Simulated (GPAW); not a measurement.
# 2H-CrTe2 monolayer: work function by functional and basis

Wanted: work functions and dipole of 2H-CrTe2 monolayer, with the cost of each level. Where a layer proves gapped, the work function hangs on where the smearing puts the Fermi level, and the band edges take its place.

Method: GPAW, PAW setups; layer in a repeated cell with vacuum, relaxation of atoms and in-plane cell, in the first sound run; inputs show where later runs differ, in GPAW 26.7.0.

This is a report of a sequence of runs, with most program output left out.

## (1) Starting point

The cell holds 3 atoms: 2 Te and 1 Cr. Cell: a = 3.690 Å, b = 3.690 Å, c = 19.155 Å, α = 90.0°, β = 90.0°, γ = 120.0°. Vacuum lies along c.

## (2) Relaxing the atoms

The atoms are relaxed first, since the surface dipole, and with it the work function, follows the positions of the outer layers.

Contents of run.py:

```python
import json
import numpy as np
from ase import Atoms
from ase.filters import FrechetCellFilter
from ase.optimize import BFGS
from gpaw import GPAW, PW

slab = Atoms(
    ['Te', 'Cr', 'Te'],
    positions=[
        [-0.00000, 2.13042, 8.00000],
        [0.00000, 0.00000, 9.57769],
        [-0.00000, 2.13042, 11.15538]],
    cell=[[3.69, 0.0, 0.0], [-1.845, 3.19563, 0.0], [0.0, 0.0, 19.1554]],
    pbc=[True, True, True])

slab.calc = GPAW(mode=PW(600), xc='PBE', kpts={'size': (9, 9, 1), 'gamma': True},
                 occupations={'name': 'fermi-dirac', 'width': 0.05}, nbands='160%',
                 convergence={'density': 1e-05}, maxiter=200,
                 symmetry={'tolerance': 1e-3}, txt='slab.txt')
result = {}
# The in-plane cell is free; stress needs a cell that repeats along all three vectors
path = []
opt = BFGS(FrechetCellFilter(slab, mask=[1, 1, 0, 0, 0, 1]), maxstep=0.2)
opt.attach(lambda: path.append((slab.get_potential_energy(), slab.positions.tolist(), slab.get_forces().tolist())))
result['relaxed'] = bool(opt.run(fmax=0.02, steps=45))
result['path'] = path
result['cell'] = slab.cell.tolist()
print('in-plane lattice', slab.cell.cellpar().round(4)[[0, 1, 5]])
energy = slab.get_potential_energy()
fermi = slab.calc.get_fermi_level()
v = slab.calc.get_electrostatic_potential().mean((0, 1)) - fermi
n = slab.calc.get_pseudo_density().mean((0, 1))
L = slab.cell[2, 2]
z = np.arange(len(v)) * L / len(v)
low, high = slab.positions[:, 2].min(), slab.positions[:, 2].max()
below, above = np.interp([low - 5.8, high + 5.8], z, v)
slopes = [np.interp(x, z, np.gradient(v, z)) for x in (low - 5.8, high + 5.8)]
eps = np.array([[slab.calc.get_eigenvalues(k, s) for k in range(len(slab.calc.get_ibz_k_points()))]
                for s in range(slab.calc.get_number_of_spins())]) - fermi
top, bottom = eps[eps < 0].max(), eps[eps > 0].min()
dipole = slab.get_dipole_moment()[2]
print(f'energy {energy:.4f} eV, Fermi level {fermi:.4f} eV, dipole {dipole:.5f} e A')
print(f'potential 5.8 A off the faces, from the Fermi level: lower {below:.4f} eV, upper {above:.4f} eV')
print(f'slope of the potential there: lower {slopes[0]:.5f}, upper {slopes[1]:.5f} eV/A')
print(f'nearest levels on the mesh: {top:.4f} and {bottom:.4f} eV')
print('magnetic moment', round(slab.get_magnetic_moment(), 3))
result.update(energy=energy, fermi=fermi, dipole=dipole, below=below, above=above, slopes=slopes, edges=[top, bottom],
              z=z.tolist(), v=v.tolist(), n=n.tolist(), positions=slab.positions.tolist(),
              forces=slab.get_forces(apply_constraint=False).tolist(), moments=slab.get_magnetic_moments().tolist())
json.dump(result, open('result.json', 'w'))
```

Run with:

```sh
> OMP_NUM_THREADS=1 OPENBLAS_NUM_THREADS=1 python run.py
```

Run time: 93 s. Hardware: 1 thread of INTEL XEON PLATINUM 8581C at 2.30GHz (Emerald Rapids), shared host; peak memory 0.38 GiB.

This run has no spin polarisation, although Cr can carry a moment.

Numbers from this step:

- dipole along the normal: -6.43e-4 e·Å
- levels nearest the Fermi level on the mesh: -0.2644, 0.2614 eV from the Fermi level

Table of electrostatic potential energy of an electron (without an applied field's), less the Fermi level, planar mean by z:

| z (Å) | electrostatic potential energy of an electron (without an applied field's), less the Fermi level, planar mean (eV) |
| --- | --- |
| 0 | 4.58 |
| 1 | 4.58 |
| 2 | 4.58 |
| 3 | 4.58 |
| 4 | 4.57 |
| 5 | 4.55 |
| 6 | 4.19 |
| 7 | -1.30 |
| 8 | -20.7 |
| 9 | -4.89 |
| 10 | -6.77 |
| 11 | -17.1 |
| 12 | -4.17 |
| 13 | 3.99 |
| 14 | 4.54 |
| 15 | 4.57 |
| 16 | 4.58 |
| 17 | 4.58 |
| 18 | 4.58 |
| 19 | 4.58 |

Pseudo valence density, planar mean against z:

z (Å), pseudo valence density, planar mean (e/Å³) and a bar from the least value:
```
     0.00      0.000 
     0.51      0.000 
     1.03      0.000 
     1.54      0.000 
     2.05      0.000 
     2.57      0.000 
     3.08      0.000 
     3.59      0.000 
     4.10      0.000 
     4.62      0.000 
     5.13      0.001 
     5.64      0.006 
     6.16      0.025 ##
     6.67      0.097 #######
     7.18      0.275 ###################
     7.70      0.163 ###########
     8.21      0.303 #####################
     8.72      0.347 ########################
     9.24      0.377 ##########################
     9.75      0.442 ##############################
    10.26      0.333 #######################
    10.77      0.371 #########################
    11.29      0.107 #######
    11.80      0.309 #####################
    12.31      0.146 ##########
    12.83      0.040 ###
    13.34      0.010 #
    13.85      0.002 
    14.37      0.001 
    14.88      0.000 
    15.39      0.000 
    15.91      0.000 
    16.42      0.000 
    16.93      0.000 
    17.45      0.000 
    17.96      0.000 
    18.47      0.000 
    18.98      0.000
```

The relaxation lowered the energy of the cell by 0.283 eV (energies extrapolated to zero smearing; the optimiser's log prints free energies). The largest force left on a free atom is 0.0092 eV/Å.

## (3) Plane waves, PBE

With the geometry fixed, the planar mean of the potential gives the vacuum level on each side.

This step: GPAW, PAW setups; slab in vacuum (GPAW 26.7.0).

The cell differs from the one that the last finished run ended in (c 19.155 → 19.410 Å).

run.py: that of step 2 with these lines changed.

```diff
@@ -3,4 +3,2 @@
 from ase import Atoms
-from ase.filters import FrechetCellFilter
-from ase.optimize import BFGS
 from gpaw import GPAW, PW
@@ -10,21 +8,14 @@
     positions=[
-        [-0.00000, 2.13042, 8.00000],
-        [0.00000, 0.00000, 9.57769],
-        [-0.00000, 2.13042, 11.15538]],
-    cell=[[3.69, 0.0, 0.0], [-1.845, 3.19563, 0.0], [0.0, 0.0, 19.1554]],
-    pbc=[True, True, True])
+        [-0.00000, 2.00418, 8.00000],
+        [-0.00000, 0.00000, 9.70527],
+        [-0.00000, 2.00418, 11.41055]],
+    cell=[[3.47135, 0.0, 0.0], [-1.73568, 3.00628, 0.0], [0.0, 0.0, 19.4105]],
+    pbc=[True, True, False])
 
-slab.calc = GPAW(mode=PW(600), xc='PBE', kpts={'size': (9, 9, 1), 'gamma': True},
+slab.calc = GPAW(mode=PW(400), xc='PBE', kpts={'size': (9, 9, 1), 'gamma': True},
                  occupations={'name': 'fermi-dirac', 'width': 0.05}, nbands='160%',
                  convergence={'density': 1e-05}, maxiter=200,
+                 poissonsolver={'dipolelayer': 'xy'},
                  symmetry={'tolerance': 1e-3}, txt='slab.txt')
 result = {}
-# The in-plane cell is free; stress needs a cell that repeats along all three vectors
-path = []
-opt = BFGS(FrechetCellFilter(slab, mask=[1, 1, 0, 0, 0, 1]), maxstep=0.2)
-opt.attach(lambda: path.append((slab.get_potential_energy(), slab.positions.tolist(), slab.get_forces().tolist())))
-result['relaxed'] = bool(opt.run(fmax=0.02, steps=45))
-result['path'] = path
-result['cell'] = slab.cell.tolist()
-print('in-plane lattice', slab.cell.cellpar().round(4)[[0, 1, 5]])
 energy = slab.get_potential_energy()
```

It took 12 s on 1 thread; peak memory 0.18 GiB.

This step gave:

| Item | Value |
| --- | --- |
| dipole along the normal | 5.07e-5 e·Å |
| levels nearest the Fermi level on the mesh | -0.2641, 0.2612 eV from the Fermi level |
| upper work function | 4.570 eV |
| lower work function | 4.580 eV |
| upper ionisation energy | 4.835 eV |

The electrostatic potential energy of an electron (without an applied field's), less the Fermi level, planar mean by z:

z (Å), electrostatic potential energy of an electron (without an applied field's), less the Fermi level, planar mean (eV) and a bar from the least value:
```
      0.0        4.6 ##############################
      0.5        4.6 ##############################
      1.0        4.6 ##############################
      1.5        4.6 ##############################
      2.0        4.6 ##############################
      2.5        4.6 ##############################
      3.0        4.6 ##############################
      3.5        4.6 ##############################
      4.0        4.6 ##############################
      4.5        4.6 ##############################
      5.0        4.6 ##############################
      5.5        4.5 ##############################
      6.0        4.3 ##############################
      6.5        3.5 #############################
      7.0        0.4 #########################
      7.5       -9.9 #############
      8.0      -21.8 
      8.5      -10.7 #############
      9.0       -4.2 ####################
      9.5      -10.1 #############
     10.0       -8.8 ###############
     10.5       -4.3 ####################
     11.0      -13.3 ##########
     11.5      -21.2 #
     12.0       -7.3 ################
     12.5        1.3 ##########################
     13.0        3.7 #############################
     13.5        4.4 ##############################
     14.0        4.5 ##############################
     14.5        4.6 ##############################
     15.0        4.6 ##############################
     15.5        4.6 ##############################
     16.0        4.6 ##############################
     16.5        4.6 ##############################
     17.0        4.6 ##############################
     17.5        4.6 ##############################
     18.0        4.6 ##############################
     18.5        4.6 ##############################
     19.0        4.6 ##############################
```

The pseudo valence density, planar mean by z:

| z (Å) | pseudo valence density, planar mean (e/Å³) |
| --- | --- |
| 0.00 | 1.7e-6 |
| 0.65 | -1.6e-6 |
| 1.29 | 1.7e-6 |
| 1.94 | -1.4e-6 |
| 2.59 | 2.7e-6 |
| 3.24 | 4.6e-6 |
| 3.88 | 3.6e-5 |
| 4.53 | 2.0e-4 |
| 5.39 | 0.00209 |
| 6.04 | 0.0126 |
| 6.69 | 0.0730 |
| 7.33 | 0.282 |
| 7.98 | 0.106 |
| 8.63 | 0.375 |
| 9.27 | 0.353 |
| 9.92 | 0.425 |
| 10.57 | 0.349 |
| 11.21 | 0.200 |
| 11.86 | 0.303 |
| 12.51 | 0.124 |
| 13.16 | 0.0230 |
| 13.80 | 0.00379 |
| 14.67 | 3.6e-4 |
| 15.31 | 6.0e-5 |
| 15.96 | 1.2e-5 |
| 16.61 | 0 |
| 17.25 | 2.0e-6 |
| 17.90 | -1.5e-6 |
| 18.55 | 1.7e-6 |
| 19.19 | -1.6e-6 |

The layer is gapped, so the Fermi level lies somewhere inside the gap, set by smearing and numerics, and these work functions are no property of the material; the band edges below the vacuum level are. The potential is flat to 6.0e-5 eV/Å where it is read, so the vacuum is wide enough.

## (4) Self-consistent run: xc = "LDA"

The same geometry under LDA, to see how far the functional moves the levels against the vacuum.

run.py: that of step 3 with these lines changed.

```diff
@@ -14,3 +14,3 @@
 
-slab.calc = GPAW(mode=PW(400), xc='PBE', kpts={'size': (9, 9, 1), 'gamma': True},
+slab.calc = GPAW(mode=PW(400), xc='LDA', kpts={'size': (9, 9, 1), 'gamma': True},
                  occupations={'name': 'fermi-dirac', 'width': 0.05}, nbands='160%',
```

Elapsed: 17 s, on 1 thread; peak memory 0.18 GiB.

Numbers from this step:

| Item | Value |
| --- | --- |
| dipole along the normal | 4.64e-5 e·Å |
| levels nearest the Fermi level on the mesh | -0.2628, 0.2586 eV from the Fermi level |
| upper work function | 4.852 eV |
| lower work function | 4.862 eV |
| upper ionisation energy | 5.115 eV |

Table of electrostatic potential energy of an electron (without an applied field's), less the Fermi level, planar mean by z:

| z (Å) | electrostatic potential energy of an electron (without an applied field's), less the Fermi level, planar mean (eV) |
| --- | --- |
| 0 | 4.86 |
| 1 | 4.86 |
| 2 | 4.86 |
| 3 | 4.86 |
| 4 | 4.86 |
| 5 | 4.85 |
| 6 | 4.60 |
| 7 | 0.689 |
| 8 | -21.5 |
| 9 | -3.87 |
| 10 | -8.46 |
| 11 | -12.9 |
| 12 | -6.99 |
| 13 | 4.02 |
| 14 | 4.80 |
| 15 | 4.85 |
| 16 | 4.85 |
| 17 | 4.85 |
| 18 | 4.85 |
| 19 | 4.85 |

The pseudo valence density, planar mean oscillates, so the rows of the table below give means over windows of 1.08 Å about each position, cut where the curve ends. Its maxima inside the range that stand out by 2 % of the span (Å: e/Å³): 7.5: 0.305, 8.6: 0.377, 9.7: 0.476, 10.8: 0.377, 11.9: 0.305. Its minima: 8.0: 0.104, 9.1: 0.333, 10.4: 0.333, 11.4: 0.104.

Table of pseudo valence density, planar mean by z; means over each step:

| z (Å) | pseudo valence density, planar mean (e/Å³) |
| --- | --- |
| 3.78 | 3.4e-5 |
| 4.86 | 6.9e-4 |
| 5.94 | 0.0141 |
| 7.02 | 0.172 |
| 8.10 | 0.239 |
| 9.18 | 0.378 |
| 10.26 | 0.376 |
| 11.34 | 0.237 |
| 12.42 | 0.166 |
| 13.50 | 0.0130 |
| 14.58 | 6.4e-4 |
| 15.66 | 3.1e-5 |

Force by atom:

| atom | x (eV/Å) | y (eV/Å) | z (eV/Å) | size |
| --- | --- | --- | --- | --- |
| Te1 | 0.000 | 0.000 | 0.678 | 0.678 |
| Cr2 | 0.000 | 0.000 | 0.000 | 0.000 |
| Te3 | 0.000 | 0.000 | -0.678 | 0.678 |

The highest filled level lies 0.263 eV under the Fermi level, so the ionisation energy from the upper face is 4.852 + 0.263 = 5.115 eV, against 4.835 eV in the base run.

## (5) Self-consistent run: xc = "vdW-DF2"

The same geometry under vdW-DF2, to see how far the functional moves the levels against the vacuum (the van der Waals functionals take revPBE setups).

run.py: that of step 4 with these lines changed.

```diff
@@ -14,3 +14,3 @@
 
-slab.calc = GPAW(mode=PW(400), xc='LDA', kpts={'size': (9, 9, 1), 'gamma': True},
+slab.calc = GPAW(mode=PW(400), xc='vdW-DF2', kpts={'size': (9, 9, 1), 'gamma': True},
                  occupations={'name': 'fermi-dirac', 'width': 0.05}, nbands='160%',
```

It took 18 s on 1 thread; peak memory 0.34 GiB.

This step gave:

```yaml
dipole_along_the_normal: 5.03e-5 e·Å
levels_nearest_the_fermi_level_on_the_mesh: -0.2608, 0.2565 eV from the Fermi level
upper_work_function: 4.910 eV
lower_work_function: 4.919 eV
upper_ionisation_energy: 5.171 eV
```

The highest filled level lies 0.261 eV under the Fermi level, so the ionisation energy from the upper face is 4.910 + 0.261 = 5.171 eV, against 4.835 eV in the base run.

## (6) Self-consistent run: xc = "RPBE"

The same geometry under RPBE, to see how far the functional moves the levels against the vacuum.

run.py: that of step 5 with these lines changed.

```diff
@@ -14,3 +14,3 @@
 
-slab.calc = GPAW(mode=PW(400), xc='vdW-DF2', kpts={'size': (9, 9, 1), 'gamma': True},
+slab.calc = GPAW(mode=PW(400), xc='RPBE', kpts={'size': (9, 9, 1), 'gamma': True},
                  occupations={'name': 'fermi-dirac', 'width': 0.05}, nbands='160%',
```

It took 12 s on 1 thread; peak memory 0.18 GiB.

Numbers from this step:

- dipole along the normal: 5.21e-5 e·Å
- levels nearest the Fermi level on the mesh: -0.2641, 0.2618 eV from the Fermi level
- upper work function: 4.457 eV
- lower work function: 4.466 eV
- upper ionisation energy: 4.722 eV

The electrostatic potential energy of an electron (without an applied field's), less the Fermi level, planar mean by z:

z (Å), electrostatic potential energy of an electron (without an applied field's), less the Fermi level, planar mean (eV) and a bar from the least value:
```
        0        4.5 ##############################
        1        4.5 ##############################
        2        4.5 ##############################
        3        4.5 ##############################
        4        4.5 ##############################
        5        4.4 ##############################
        6        4.2 ##############################
        7        0.3 #########################
        8      -21.9 
        9       -4.3 ####################
       10       -8.9 ###############
       11      -13.4 ##########
       12       -7.4 ################
       13        3.6 #############################
       14        4.4 ##############################
       15        4.5 ##############################
       16        4.5 ##############################
       17        4.5 ##############################
       18        4.5 ##############################
       19        4.5 ##############################
```

The highest filled level lies 0.264 eV under the Fermi level, so the ionisation energy from the upper face is 4.457 + 0.264 = 4.722 eV, against 4.835 eV in the base run.

## (7) OptPBE vdW: xc = "optPBE-vdW"

The same geometry under optPBE-vdW, to see how far the functional moves the levels against the vacuum (the van der Waals functionals take revPBE setups).

run.py: that of step 6 with these lines changed.

```diff
@@ -14,3 +14,3 @@
 
-slab.calc = GPAW(mode=PW(400), xc='RPBE', kpts={'size': (9, 9, 1), 'gamma': True},
+slab.calc = GPAW(mode=PW(400), xc='optPBE-vdW', kpts={'size': (9, 9, 1), 'gamma': True},
                  occupations={'name': 'fermi-dirac', 'width': 0.05}, nbands='160%',
```

It took 20 s on 1 thread; peak memory 0.34 GiB.

Numbers from this step:

```yaml
dipole_along_the_normal: 5.06e-5 e·Å
levels_nearest_the_fermi_level_on_the_mesh: -0.2629, 0.2597 eV from the Fermi level
upper_work_function: 4.791 eV
lower_work_function: 4.800 eV
upper_ionisation_energy: 5.054 eV
```

The highest filled level lies 0.263 eV under the Fermi level, so the ionisation energy from the upper face is 4.791 + 0.263 = 5.054 eV, against 4.835 eV in the base run.

## (8) Self-consistent run: xc = "revPBE"

The same geometry under revPBE, to see how far the functional moves the levels against the vacuum.

run.py: that of step 7 with these lines changed.

```diff
@@ -14,3 +14,3 @@
 
-slab.calc = GPAW(mode=PW(400), xc='optPBE-vdW', kpts={'size': (9, 9, 1), 'gamma': True},
+slab.calc = GPAW(mode=PW(400), xc='revPBE', kpts={'size': (9, 9, 1), 'gamma': True},
                  occupations={'name': 'fermi-dirac', 'width': 0.05}, nbands='160%',
```

Wall time 12 s (1 thread); peak memory 0.19 GiB.

This step gave:

* dipole along the normal: 5.17e-5 e·Å
* levels nearest the Fermi level on the mesh: -0.2641, 0.2617 eV from the Fermi level
* upper work function: 4.463 eV
* lower work function: 4.472 eV
* upper ionisation energy: 4.727 eV

The highest filled level lies 0.264 eV under the Fermi level, so the ionisation energy from the upper face is 4.463 + 0.264 = 4.727 eV, against 4.835 eV in the base run.

## (9) Real-space grid: mode = "fd"

A real-space grid is a second complete basis, so it checks the plane-wave result.

run.py: that of step 8 with these lines changed.

```diff
@@ -3,3 +3,3 @@
 from ase import Atoms
-from gpaw import GPAW, PW
+from gpaw import GPAW
 
@@ -14,3 +14,3 @@
 
-slab.calc = GPAW(mode=PW(400), xc='revPBE', kpts={'size': (9, 9, 1), 'gamma': True},
+slab.calc = GPAW(mode='fd', h=0.18, xc='PBE', kpts={'size': (9, 9, 1), 'gamma': True},
                  occupations={'name': 'fermi-dirac', 'width': 0.05}, nbands='160%',
```

Wall time 63 s (1 thread); peak memory 0.32 GiB.

This step gave:

| Property | Result |
| --- | --- |
| dipole along the normal | 4.95e-4 e·Å |
| levels nearest the Fermi level on the mesh | -0.2646, 0.2615 eV from the Fermi level |
| upper work function | 4.577 eV |
| lower work function | 4.586 eV |
| upper ionisation energy | 4.841 eV |

The highest filled level lies 0.265 eV under the Fermi level, so the ionisation energy from the upper face is 4.577 + 0.265 = 4.841 eV, against 4.835 eV in the base run.

[end of part 1 of 2]

[Logs are printed without paths, hosts, clocks, repeated set-up lines and the standing remarks that a program may print on its own settings, such as how far it seeks lower states.]

[Hosts, paths, dates, database ids (printed as entryN), source tags and the programs' standing remarks are cut or masked in the printed files.]
